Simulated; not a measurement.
Entries from a set of simulations; values are calculated unless marked as measured.

## 2H-MoS2 bilayer (AA) in a perpendicular field

The cell holds 6 atoms: 4 S and 2 Mo. Its edges and angles: a = 3.173 Å, b = 3.173 Å, c = 27.942 Å, α = 90.0°, β = 90.0°, γ = 120.0°. Regions: layer 1: 2H-MoS2, 3 atoms (2 S and 1 Mo); layer 2: 2H-MoS2, 3 atoms (2 S and 1 Mo). Vacuum lies along c.

```xyz
6
Lattice="3.1735 0.0000 0.0000 -1.5867 2.7483 0.0000 0.0000 0.0000 27.9422" Properties=species:S:1:pos:R:3
S     0.0000    1.8322    9.0000
Mo    0.0000    0.0000   10.5541
S     0.0000    1.8322   12.1078
S     0.0000    1.8322   15.8344
Mo    0.0000    0.0000   17.3881
S     0.0000    1.8322   18.9422
```

| Quantity | Value |
| --- | --- |
| method | plane-wave DFT, r2SCAN-D4, built-in PAW (and 11 further levels or steps) |
| program | unnamed code |
| settings of one run | cutoff 500 eV, 18×18×1 k-mesh, smearing width 0.05 eV, 2 layers, stack 2H-MoS2 bilayer (AA) |
| cost | 19 runs, 5.8 min in all on 4 threads of Intel Xeon 6975P-C (Granite Rapids), shared host (the runs of this entry) |
| notes | The program’s warnings: xc potential rough in thin density. Across the functionals the thickness runs from 10.09 to 10.35 Å; those runs use a coarser k-mesh, so they are to be compared with each other. Semilocal functionals give gaps that are too small, and excitons are not included. Spin-orbit coupling is left out, which matters for the bands of elements this heavy. |
| gap without field | 1.50 eV |
| ionisation energy, upper face | 5.89 eV |
| electron affinity, upper face | 4.38 eV |
| equivalent conductor thickness, atoms held | 10.2 Å |
| equivalent conductor thickness, atoms relaxed | 10.2 Å |
| equivalent conductor thickness, LDA | 10.3 Å |
| equivalent conductor thickness, PBE | 10.3 Å |
| equivalent conductor thickness, r2SCAN | 10.2 Å |
| equivalent conductor thickness, HSE06 | 10.1 Å |

The induced dipole equals that of a perfect conductor 10.16 Å thick, while the outer atoms lie 9.94 Å apart; an out-of-plane ε follows only once a thickness t is chosen, by 1 − 1/ε = 10.16 Å / t. The gap goes from 1.50 eV to 1.13 eV at 0.3 V/Å.

[Logs are printed without paths, hosts, clocks, repeated set-up lines and the standing remarks that a program may print on its own settings, such as how far it seeks lower states.]

[Hosts, paths, dates, database ids (printed as entryN), source tags and the programs' standing remarks are cut or masked in the printed files.]

[Maps of the electrostatic potential energy from the program leave out the sawtooth potential of an applied field or a dipole correction, so their vacuum need not be flat; planar profiles and work functions include it.]
